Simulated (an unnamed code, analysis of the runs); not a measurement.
# Scatterers in a linear Zr chain, part 4 of 5

Aim: how strongly do single defects scatter electrons in this chain?

unnamed code; DFT PBE, plane waves, PAW; relaxation of a chain's period (the session's first sound run).

So far, conductance of the junction (G₀): step 5 (transmission, 13 atoms, defect S placed at the side, bridge …) 0.482.

## 7. Transmission between the leads, 12 atoms, defect abrupt collinear domain wall

This step: DFT PBE, plane waves, PAW; transmission of a junction in a chain (unnamed code).

System of this step: linear Zr chain, abrupt collinear domain wall. The cell holds 12 atoms: 12 Zr. Cell: a = 7.500 Å, b = 7.500 Å, c = 30.462 Å, α = 90.0°, β = 90.0°, γ = 90.0°. Vacuum lies along a and b. The structure's axis is c.

The transmission is computed for this geometry in the same way.

Input file input.yaml:

```yaml
crystal:
  lattice:
    - [7.5, 0.0, 0.0]
    - [0.0, 7.5, 0.0]
    - [0.0, 0.0, 30.4623865615]
  atoms:
    - { symbol: Zr, position: [0.5, 0.5, 0.0], spin: 0.55 }
    - { symbol: Zr, position: [0.5, 0.5, 0.083333333], spin: 0.55 }
    - { symbol: Zr, position: [0.5, 0.5, 0.166666667], spin: 0.55 }
    - { symbol: Zr, position: [0.5, 0.5, 0.25], spin: 0.55 }
    - { symbol: Zr, position: [0.5, 0.5, 0.333333333], spin: 0.55 }
    - { symbol: Zr, position: [0.5, 0.5, 0.416666667], spin: 0.55 }
    - { symbol: Zr, position: [0.5, 0.5, 0.5], spin: -0.55 }
    - { symbol: Zr, position: [0.5, 0.5, 0.583333333], spin: -0.55 }
    - { symbol: Zr, position: [0.5, 0.5, 0.666666667], spin: -0.55 }
    - { symbol: Zr, position: [0.5, 0.5, 0.75], spin: -0.55 }
    - { symbol: Zr, position: [0.5, 0.5, 0.833333333], spin: -0.55 }
    - { symbol: Zr, position: [0.5, 0.5, 0.916666667], spin: -0.55 }
magnetization:
  spin_polarized: true
kpoints:
  mp_grid: { grid: [1, 1, 4] }
scf:
  occupations: { method: fermi_dirac, width: 0.05 }
hamiltonian:
  xc: pbe
output:
  transmission:
    e_range: [-2, 2]
    de: 0.035
    kmesh: [1, 1]
    reduced_basis: true
    leads: [[2, 3], [8, 9]]
  write_potential: true
  write_density: true
  volumetric_format: npy
```

On the command line:

```bash
dft run input.yaml --threads 4 --pin off --max-ram 8192MiB --backend cpu --events-out ev --progress --plain --runs-dir out
```

Numbers of over 12 decimals in the logs are rounded to 6 here.

Log:

```text
[...]
Crystal: 12 atoms, lattice volume = 1713.509 Å³
Basis set: ecut = 420 eV, 33597 PW (Γ)
Bands: 91, of which v1, the nominal top of the filled ones, is band 72 counted from 1 (71 counted from 0)
Symmetry: 16 space group operations
[...]
k-points: 3 of 4
[...]
Starting moments: Σ|m| = 6.6 μB on 12 of 12 sites
Starting magnetic order: antiferromagnet; a translation exchanges its spin sublattices: spin-degenerate at every k-point
[...]
SCF iter   1: F=—  HF=-50157.899336 eV  |F-HF|=—  |Δ(HF+E_count)|=         —  Δρ=1.64e-2 (↑1.64e-2 ↓1.64e-2)  dr2=3.50e1  dr2_m=1.74e-1  M=0.000 μB ∫|m|=3.313 μB  β_m=0.30  ethr=3.10e-3  ⟨swp⟩=7.0  Hψ=919  notcnv=0
[...]
SCF iter  16: F=-50162.200162 eV  HF=-50162.200162 eV  |F-HF|=7.88e-9  |Δ(HF+E_count)|=   2.06e-8  Δρ=2.87e-7 (↑2.87e-7 ↓2.87e-7)  dr2=1.10e-8  dr2_m=4.64e-10  M=0.000 μB ∫|m|=5.273 μB  ethr=7.67e-12  ⟨swp⟩=16.0  Hψ=1115  notcnv=0
SCF 1 converged in 16 iterations: F = -50162.200162 eV  dr2 = 1.10e-8
[...]
transmission: 48 of 288 steps passed
transmission: 72 of 288 steps passed
[...]
transmission: 288 of 288 steps passed
[...]
SCF converged after 16 iterations
Magnetization: 0.0000 μB (72.0000 up, 72.0000 down)
Absolute magnetization: 5.2731 μB (∫|ρ↑−ρ↓|, with the PAW one-centre terms)
[...]
Per-site moments (μB) at R_I (Å): [(0.109592, 1.047145), (0.220345, 1.047145), (0.213574, 1.047145), (0.213574, 1.047145), (0.220345, 1.047145), (0.109592, 1.047145), (-0.109592, 1.047145), (-0.220345, 1.047145), (-0.213574, 1.047145), (-0.213574, 1.047145), (-0.220345, 1.047145), (-0.109592, 1.047145)]
Free energy (F): -50162.200162 eV
[...]
Internal energy: -50161.903990 eV  (E = F + TS)
E sigma→0 (E₀):  -50162.052076 eV
Entropy (-TS):   -0.296172 eV (-24.681 meV/atom)
Fermi energy:    -0.594261 eV
[...]
--- Band table (eV; the first three rows and the last of 6) ---
  k-point 0 ↑: bands = [... 68 lower, -0.8271, -0.6526, -0.5952, -0.5007, -0.4869, -0.4542, -0.4448, -0.4180, ... 15 higher]
  k-point 1 ↑: bands = [... 68 lower, -0.8269, -0.6681, -0.6681, -0.6547, -0.5943, -0.5869, -0.4565, -0.4389, ... 15 higher]
  k-point 2 ↑: bands = [... 68 lower, -0.9113, -0.9113, -0.8267, -0.6566, -0.5935, -0.4651, -0.4151, -0.3428, ... 15 higher]
  k-point 2 ↓: bands = [... 68 lower, -0.9113, -0.9113, -0.8267, -0.6566, -0.5935, -0.4651, -0.4151, -0.3428, ... 15 higher]
--- Transmission ---
  basis      : 497 plane waves across, 24 finite elements along
  points     : 1, standing for a mesh of 1 x 1
[...]
filled         : 5.6 meV over the level at which it is neutral
    channels       : 6.000000e0 up, 4.000000e0 down
[...]
filled         : 5.6 meV over the level at which it is neutral
    channels       : 4.000000e0 up, 6.000000e0 down
[...]
junction   : crystal 0 to crystal 1, 7.04 to 19.74 Å
    transmission   : 3.999428e0 up, 3.999430e0 down
[...]
conductance    : 5.5113e14 S/m² at 300 K (5.5722e14 on every other energy)
[...]
resistance     : 2.9821e-4 Ω µm² beyond half of each lead's own
```

It took 1.8 min on 4 threads of Arm Neoverse V2, shared host; peak memory 3.2 GiB.

This step gave:

- energy at zero smearing: -50162.0521 eV
- absolute moment: 5.273 μB
- transmission at the energy nearest the Fermi level, spin up: 3.999
- transmission at the energy nearest the Fermi level, spin down: 3.999
- step of the lead's Hamiltonian: 21 meV
- conductance of the junction: 4.001 G₀

Transmission against energy, zero at the Fermi level:

| energy (eV) | spin up | spin down |
| --- | --- | --- |
| -2.00 | 0.990 | 0.990 |
| -1.90 | 0.993 | 0.993 |
| -1.79 | 0.995 | 0.995 |
| -1.69 | 0.996 | 0.996 |
| -1.58 | 0.997 | 0.997 |
| -1.48 | 2.83 | 2.83 |
| -1.37 | 2.94 | 2.94 |
| -1.23 | 2.98 | 2.98 |
| -1.12 | 2.99 | 2.99 |
| -1.02 | 3.75 | 3.75 |
| -0.92 | 3.94 | 3.94 |
| -0.81 | 3.97 | 3.97 |
| -0.70 | 3.99 | 3.99 |
| -0.60 | 3.99 | 3.99 |
| -0.49 | 4.00 | 4.00 |
| -0.39 | 4.00 | 4.00 |
| -0.28 | 4.00 | 4.00 |
| -0.18 | 4.00 | 4.00 |
| -0.07 | 4.00 | 4.00 |
| -0.01 | 4.00 | 4.00 |
| 0.07 | 4.00 | 4.00 |
| 0.17 | 4.47 | 4.47 |
| 0.28 | 5.79 | 5.79 |
| 0.38 | 5.92 | 5.91 |
| 0.48 | 5.96 | 5.96 |
| 0.59 | 5.98 | 5.98 |
| 0.69 | 5.99 | 5.99 |
| 0.80 | 5.99 | 5.99 |
| 0.91 | 6.00 | 6.00 |
| 1.01 | 6.00 | 6.00 |
| 1.11 | 6.00 | 6.00 |
| 1.22 | 5.99 | 5.99 |
| 1.36 | 5.97 | 5.97 |
| 1.47 | 3.98 | 3.98 |
| 1.57 | 3.96 | 3.96 |
| 1.68 | 3.93 | 3.93 |
| 1.78 | 3.82 | 3.82 |
| 1.89 | 2.98 | 2.98 |
| 1.99 | 2.76 | 2.76 |

The open channels of the lead by energy, zero at the Fermi level:

| energy (eV) | spin up | spin down |
| --- | --- | --- |
| -2.00 | 1 | 1 |
| -1.90 | 1 | 1 |
| -1.79 | 1 | 1 |
| -1.69 | 3 | 1 |
| -1.58 | 3 | 1 |
| -1.48 | 3 | 3 |
| -1.37 | 3 | 3 |
| -1.23 | 4 | 3 |
| -1.12 | 4 | 3 |
| -1.02 | 4 | 4 |
| -0.92 | 4 | 4 |
| -0.81 | 4 | 4 |
| -0.70 | 4 | 4 |
| -0.60 | 4 | 4 |
| -0.49 | 4 | 4 |
| -0.39 | 4 | 4 |
| -0.28 | 5 | 4 |
| -0.18 | 5 | 4 |
| -0.07 | 6 | 4 |
| -0.01 | 6 | 4 |
| 0.07 | 6 | 4 |
| 0.17 | 6 | 5 |
| 0.28 | 6 | 6 |
| 0.38 | 6 | 6 |
| 0.48 | 6 | 6 |
| 0.59 | 6 | 6 |
| 0.69 | 6 | 6 |
| 0.80 | 6 | 6 |
| 0.91 | 6 | 6 |
| 1.01 | 6 | 6 |
| 1.11 | 6 | 6 |
| 1.22 | 6 | 6 |
| 1.36 | 6 | 6 |
| 1.47 | 4 | 6 |
| 1.57 | 4 | 6 |
| 1.68 | 4 | 6 |
| 1.78 | 4 | 4 |
| 1.89 | 3 | 4 |
| 1.99 | 3 | 4 |

Site moment by atom:

| atom | site moment (μB) |
| --- | --- |
| Zr1 | 0.110 |
| Zr2 | 0.220 |
| Zr3 | 0.214 |
| Zr4 | 0.214 |
| Zr5 | 0.220 |
| Zr6 | 0.110 |
| Zr7 | -0.110 |
| Zr8 | -0.220 |
| Zr9 | -0.214 |
| Zr10 | -0.214 |
| Zr11 | -0.220 |
| Zr12 | -0.110 |

The conductance is 4.00 G₀, with 6 spin-up and 4 spin-down channels open in the lead. The lead's Hamiltonian steps by 21.0 meV, which the program lets pass, though it counts in the error estimate.

## 8. Landauer integrals, 12 atoms

This step: Landauer integrals over the computed T(E), interpolated linearly between its energies (analysis of the runs above).

This step gave:

| Property | Result |
| --- | --- |
| conductance at 300 K, interpolated from T(E) | 4.001 G₀ |
| thermopower at 300 K | -0.3244 μV/K |
| Lorenz number over L0 | 1.007 |
| spin polarisation of the transmission | 0 % |

T(E) held rigid; rough near sharp steps of T(E). Conductance at 300 K against shift of the leads' level:

```csv
shift of the leads' level (eV),conductance at 300 K (G₀)
-1.6,1.28
-1.4,2.91
-1.2,2.98
-1.0,3.67
-0.8,3.97
-0.6,3.99
-0.4,4.00
-0.2,4.00
0.0,4.00
0.2,5.02
0.4,5.92
0.6,5.98
0.8,5.99
1.0,6.00
1.2,5.99
1.4,5.65
1.6,3.96
```

T(E) held rigid; rough near sharp steps of T(E). Table of thermopower at 300 K by shift of the leads' level:

| shift of the leads' level (eV) | thermopower at 300 K (μV/K) |
| --- | --- |
| -1.65 | -17.7 |
| -1.55 | -50.9 |
| -1.40 | -3.41 |
| -1.30 | -0.747 |
| -1.20 | -0.601 |
| -1.10 | -6.69 |
| -0.95 | -4.71 |
| -0.85 | -0.767 |
| -0.75 | -0.237 |
| -0.65 | -0.107 |
| -0.50 | -0.0432 |
| -0.40 | -0.0259 |
| -0.30 | -0.0161 |
| -0.15 | -0.00848 |
| -0.05 | -0.0614 |
| 0.05 | -1.62 |
| 0.15 | -15.6 |
| 0.30 | -4.09 |
| 0.40 | -0.828 |
| 0.50 | -0.323 |
| 0.65 | -0.133 |
| 0.75 | -0.0776 |
| 0.85 | -0.0412 |
| 0.95 | -0.0135 |
| 1.10 | 0.0257 |
| 1.20 | 0.0983 |
| 1.30 | 0.975 |
| 1.40 | 12.8 |
| 1.55 | 4.35 |
| 1.65 | 1.12 |

The two levels move by half the bias each and T(E) is held rigid. The current from the zero-bias T(E) by bias:

| bias (V) | current from the zero-bias T(E) (μA) |
| --- | --- |
| 0.000 | 0 |
| 0.100 | 31.0 |
| 0.200 | 62.2 |
| 0.300 | 94.0 |
| 0.400 | 128 |
| 0.500 | 164 |
| 0.600 | 201 |
| 0.700 | 239 |
| 0.800 | 278 |
| 0.900 | 316 |
| 1.000 | 355 |
| 1.100 | 393 |
| 1.200 | 432 |
| 1.300 | 471 |
| 1.400 | 509 |
| 1.500 | 548 |
| 1.600 | 586 |
| 1.700 | 625 |
| 1.800 | 664 |
| 1.900 | 702 |
| 2.000 | 740 |

The thermopower is -0.324 μV/K. The Lorenz ratio is 1.01, where the Wiedemann-Franz law gives 1. Moving the level by up to 0.1 eV either way gives -6.6 to -0.014 μV/K.

## 9. Relaxing the junction, 12 atoms, defect one Zr replaced by As

This step: DFT PBE, plane waves, PAW; relaxation of a junction in a chain, ends held (unnamed code).

System of this step: linear Zr chain, one Zr replaced by As. The cell holds 12 atoms: 11 Zr and 1 As. Its edges and angles: a = 7.500 Å, b = 7.500 Å, c = 29.454 Å, α = 90.0°, β = 90.0°, γ = 90.0°. Regions: held atoms, 7 atoms (7 Zr); free atoms, 5 atoms (4 Zr and 1 As). Vacuum lies along a and b. The structure's axis is c.

5 atoms at the defect are free to relax, while 7 stay where the perfect chain has them, so that the ends still repeat as a lead.

Input file input.yaml:

```yaml
crystal:
  lattice:
    - [7.5, 0.0, 0.0]
    - [0.0, 7.5, 0.0]
    - [0.0, 0.0, 29.4543865615]
  atoms:
    - { symbol: Zr, position: [0.5, 0.5, 0.0], spin: 0.55 }
    - { symbol: Zr, position: [0.5, 0.5, 0.086185201], spin: 0.55 }
    - { symbol: Zr, position: [0.5, 0.5, 0.172370401], spin: 0.55 }
    - { symbol: Zr, position: [0.5, 0.5, 0.258555602], spin: 0.55 }
    - { symbol: Zr, position: [0.5, 0.5, 0.344740802], spin: 0.55 }
    - { symbol: Zr, position: [0.5, 0.5, 0.430926003], spin: 0.55 }
    - { symbol: As, position: [0.5, 0.5, 0.5] }
    - { symbol: Zr, position: [0.5, 0.5, 0.569073997], spin: 0.55 }
    - { symbol: Zr, position: [0.5, 0.5, 0.655259198], spin: 0.55 }
    - { symbol: Zr, position: [0.5, 0.5, 0.741444398], spin: 0.55 }
    - { symbol: Zr, position: [0.5, 0.5, 0.827629599], spin: 0.55 }
    - { symbol: Zr, position: [0.5, 0.5, 0.913814799], spin: 0.55 }
magnetization:
  spin_polarized: true
kpoints:
  mp_grid: { grid: [1, 1, 3] }
scf:
  occupations: { method: fermi_dirac, width: 0.05 }
hamiltonian:
  xc: pbe
relax:
  constraints: [{ sites: [0, 1, 2, 3, 9, 10, 11] }]
  f_tol: 0.03
  max_steps: 40
```

Log:

```text
[...]
Crystal: 12 atoms, lattice volume = 1656.809 Å³
Basis set: ecut = 420 eV, 32499 PW (Γ), exchange–correlation on 108×108×400 points (8 copies of the dense FFT grid, shifted against one another)
Bands: 92, of which v1, the nominal top of the filled ones, is band 74 counted from 1 (73 counted from 0)
Symmetry: 16 space group operations
[...]
k-points: 2 of 3
[...]
Starting moments: Σ|m| = 6.05 μB on 11 of 12 sites
[...]
SCF iter   1: F=—  HF=-50830.005310 eV  |F-HF|=—  |Δ(HF+E_count)|=         —  Δρ=1.75e-2 (↑1.53e-2 ↓1.75e-2)  dr2=3.56e1  dr2_m=7.13e-2  M=4.498 μB ∫|m|=4.514 μB  β_m=0.30  ethr=3.10e-3  ⟨swp⟩=7.0  Hψ=1288  notcnv=0
[...]
SCF iter  13: F=-50834.088053 eV  HF=-50834.088054 eV  |F-HF|=6.12e-7  |Δ(HF+E_count)|=   4.32e-6  Δρ=4.41e-6 (↑4.41e-6 ↓3.22e-6)  dr2=1.12e-6  dr2_m=1.33e-7  M=4.829 μB ∫|m|=4.886 μB  ethr=1.85e-9  ⟨swp⟩=2.0  Hψ=1184  notcnv=0
SCF 1 converged in 13 iterations: F = -50834.088053 eV  dr2 = 1.12e-6
[...]
relax step   1: F+E_penalty+E_count = -50834.08805329 eV  Δ(F+E_penalty+E_count) = +0.000e0 eV  max|allowed force component| = 1.309e1 eV/Å  Δτ_max = 0.0000 Å  (13 SCF iters, dr2 threshold 2.25e-5 eV, accepted)
[...]
SCF iter  10: F=-50837.331949 eV  HF=-50837.331964 eV  |F-HF|=1.58e-5  |Δ(HF+E_count)|=   1.93e-5  Δρ=1.11e-5 (↑1.11e-5 ↓6.62e-6)  dr2=1.86e-5  dr2_m=5.13e-7  M=5.066 μB ∫|m|=5.105 μB  ethr=1.16e-8  ⟨swp⟩=2.0  Hψ=1245  notcnv=0
SCF 2 converged in 10 iterations: F = -50837.331949 eV  dr2 = 1.86e-5
relax step   2: F+E_penalty+E_count = -50837.33194871 eV  Δ(F+E_penalty+E_count) = -3.244e0 eV  max|allowed force component| = 4.191e0 eV/Å  Δτ_max = 0.1950 Å  (10 SCF iters, dr2 threshold 1.00e-4 eV, accepted)
[...]
SCF iter  11: F=-50837.894972 eV  HF=-50837.894974 eV  |F-HF|=1.32e-6  |Δ(HF+E_count)|=   1.43e-5  Δρ=8.07e-6 (↑8.07e-6 ↓4.75e-6)  dr2=3.28e-6  dr2_m=5.08e-7  M=7.215 μB ∫|m|=7.227 μB  ethr=8.94e-9  ⟨swp⟩=1.0  Hψ=1192  notcnv=0
SCF 3 converged in 11 iterations: F = -50837.894972 eV  dr2 = 3.28e-6
[...]
relax step   3: F+E_penalty+E_count = -50837.89497241 eV  Δ(F+E_penalty+E_count) = -5.630e-1 eV  max|allowed force component| = 1.214e0 eV/Å  Δτ_max = 0.1246 Å  (11 SCF iters, dr2 threshold 1.00e-4 eV, accepted)
[...]
relax step   4: F+E_penalty+E_count = -50837.95104544 eV  Δ(F+E_penalty+E_count) = -5.607e-2 eV  max|allowed force component| = 2.141e-1 eV/Å  Δτ_max = 0.0426 Å  (7 SCF iters, dr2 threshold 1.00e-4 eV, accepted)
[...]
relax step   5: F+E_penalty+E_count = -50837.95413650 eV  Δ(F+E_penalty+E_count) = -3.091e-3 eV  max|allowed force component| = 3.699e-2 eV/Å  Δτ_max = 0.0186 Å  (9 SCF iters, dr2 threshold 2.87e-6 eV, accepted)
SCF iter   1: F=—  HF=-50837.955345 eV  |F-HF|=—  |Δ(HF+E_count)|=         —  Δρ=6.81e-5 (↑6.81e-5 ↓6.17e-5)  dr2=3.12e-4  dr2_m=7.11e-6  M=7.237 μB ∫|m|=7.250 μB  β_m=0.65  ethr=1.36e-5  ⟨swp⟩=1.0  Hψ=456  notcnv=0
[...]
SCF iter  10: F=-50837.954226 eV  HF=-50837.954226 eV  |F-HF|=4.00e-8  |Δ(HF+E_count)|=   1.48e-8  Δρ=4.52e-7 (↑4.52e-7 ↓1.92e-7)  dr2=4.39e-8  dr2_m=5.87e-10  M=7.256 μB ∫|m|=7.268 μB  ethr=4.19e-11  ⟨swp⟩=2.5  Hψ=1316  notcnv=0
SCF 6 converged in 10 iterations: F = -50837.954226 eV  dr2 = 4.39e-8
relax step   6: F+E_penalty+E_count = -50837.95422561 eV  Δ(F+E_penalty+E_count) = -8.911e-5 eV  max|allowed force component| = 3.150e-3 eV/Å  Δτ_max = 0.0029 Å  (10 SCF iters, accepted)
[...]
SCF converged after 10 iterations
Magnetization: 7.2557 μB (77.1278 up, 69.8722 down)
Absolute magnetization: 7.2694 μB (∫|ρ↑−ρ↓|, with the PAW one-centre terms)
[...]
Per-site moments (μB) at R_I (Å): [(0.338604, 1.047145), (0.190969, 1.047145), (0.237842, 1.047145), (0.343675, 1.001896), (0.237712, 0.944151), (0.192762, 0.944151), (0.017830, 0.987487), (0.192762, 0.944151), (0.237712, 0.944151), (0.343675, 1.001896), (0.237842, 1.047145), (0.190969, 1.047145)]
Free energy (F): -50837.954226 eV
[...]
Internal energy: -50837.738967 eV  (E = F + TS)
E sigma→0 (E₀):  -50837.846596 eV
Entropy (-TS):   -0.215259 eV (-17.938 meV/atom)
Fermi energy:    -0.678033 eV
[...]
--- Forces (eV/Å), atoms counted from 1 ---
  atom   1  Zr     0.00000000     0.00000000     0.00000000
  atom   2  Zr     0.00000000     0.00000000    -0.03449791
  atom   3  Zr     0.00000000     0.00000000     0.14428807
  atom   4  Zr     0.00000000     0.00000000    -1.58595044
  atom   5  Zr     0.00000000     0.00000000     0.00315030
  atom   6  Zr     0.00000000     0.00000000     0.00036828
  atom   7  As     0.00000000     0.00000000     0.00000000
  atom   8  Zr     0.00000000     0.00000000    -0.00036828
  atom   9  Zr     0.00000000     0.00000000    -0.00315030
  atom  10  Zr     0.00000000     0.00000000     1.58595044
  atom  11  Zr     0.00000000     0.00000000    -0.14428807
  atom  12  Zr     0.00000000     0.00000000     0.03449791
  max |Σ_I F_I| component: 2.91e-16 eV/Å
--- Relaxed structure (6 steps of the walk, 6 accepted, 0 SCFs on fresh bases) ---
  F+E_penalty+E_count = -50837.95422561 eV   max|allowed force component| = 3.150e-3 eV/Å
  atoms:
    - { symbol: Zr, position: [0.5, 0.5, 0.0] }
    - { symbol: Zr, position: [0.5, 0.5, 0.086185] }
    - { symbol: Zr, position: [0.5, 0.5, 0.172370] }
    - { symbol: Zr, position: [0.5, 0.5, 0.258555602] }
    - { symbol: Zr, position: [0.5, 0.5, 0.341017] }
    - { symbol: Zr, position: [0.5, 0.5, 0.418725] }
    - { symbol: As, position: [0.5, 0.5, 0.5] }
    - { symbol: Zr, position: [0.5, 0.5, 0.581275] }
    - { symbol: Zr, position: [0.5, 0.5, 0.658983] }
    - { symbol: Zr, position: [0.5, 0.5, 0.741444] }
    - { symbol: Zr, position: [0.5, 0.5, 0.827630] }
    - { symbol: Zr, position: [0.5, 0.5, 0.913814799] }
```

Run time: 94 s. Hardware: 4 threads; peak memory 3.1 GiB.

Relaxation path:

| step | energy less that of the first step (eV) | largest force component (eV/Å) |
| --- | --- | --- |
| 1 | 0.0000 | 13.0926 |
| 2 | -3.2439 | 4.1909 |
| 3 | -3.8069 | 1.2141 |
| 4 | -3.8630 | 0.2141 |
| 5 | -3.8661 | 0.0370 |
| 6 | -3.8662 | 0.0032 |

The run keeps the 16 symmetry operations that it works with, so distortions that break them were not tested.

The atoms that moved most (Å):

```csv
atom,dx,dy,dz,length
Zr6,0.000,0.000,-0.359,0.359
Zr8,0.000,0.000,0.359,0.359
Zr5,0.000,0.000,-0.110,0.110
Zr9,0.000,0.000,0.110,0.110
```

The relaxed structure:

```cif
data_structure
_symmetry_space_group_name_H-M 'P 1'
_symmetry_Int_Tables_number 1
_cell_length_a 7.5000
_cell_length_b 7.5000
_cell_length_c 29.4544
_cell_angle_alpha 90.000
_cell_angle_beta 90.000
_cell_angle_gamma 90.000
_cell_volume 1656.81
loop_
_atom_site_label
_atom_site_type_symbol
_atom_site_fract_x
_atom_site_fract_y
_atom_site_fract_z
_atom_site_occupancy
Zr1 Zr 0.50000 0.50000 0.00000 1
Zr2 Zr 0.50000 0.50000 0.08619 1
Zr3 Zr 0.50000 0.50000 0.17237 1
Zr4 Zr 0.50000 0.50000 0.25856 1
Zr5 Zr 0.50000 0.50000 0.34102 1
Zr6 Zr 0.50000 0.50000 0.41872 1
As7 As 0.50000 0.50000 0.50000 1
Zr8 Zr 0.50000 0.50000 0.58128 1
Zr9 Zr 0.50000 0.50000 0.65898 1
Zr10 Zr 0.50000 0.50000 0.74144 1
Zr11 Zr 0.50000 0.50000 0.82763 1
Zr12 Zr 0.50000 0.50000 0.91381 1
```

This step gave:

- energy at zero smearing: -50837.8466 eV
- total moment: 7.256 μB
- absolute moment: 7.269 μB

Site moment by atom:

```
atom  site moment (μB)
 Zr1             0.339
 Zr2             0.191
 Zr3             0.238
 Zr4             0.344
 Zr5             0.238
 Zr6             0.193
 As7             0.018
 Zr8             0.193
 Zr9             0.238
Zr10             0.344
Zr11             0.238
Zr12             0.191
```

The largest force component on a free atom ends at 0.003 eV/Å, under the limit of 0.03. As ends nearest to Zr at 2.39 Å and Zr at 2.39 Å.

(Continued in part 5 of 5.)

[Logs are printed without paths, hosts, clocks, repeated set-up lines and the standing remarks that a program may print on its own settings, such as how far it seeks lower states.]

[Hosts, paths, dates, database ids (printed as entryN), source tags and the programs' standing remarks are cut or masked in the printed files.]
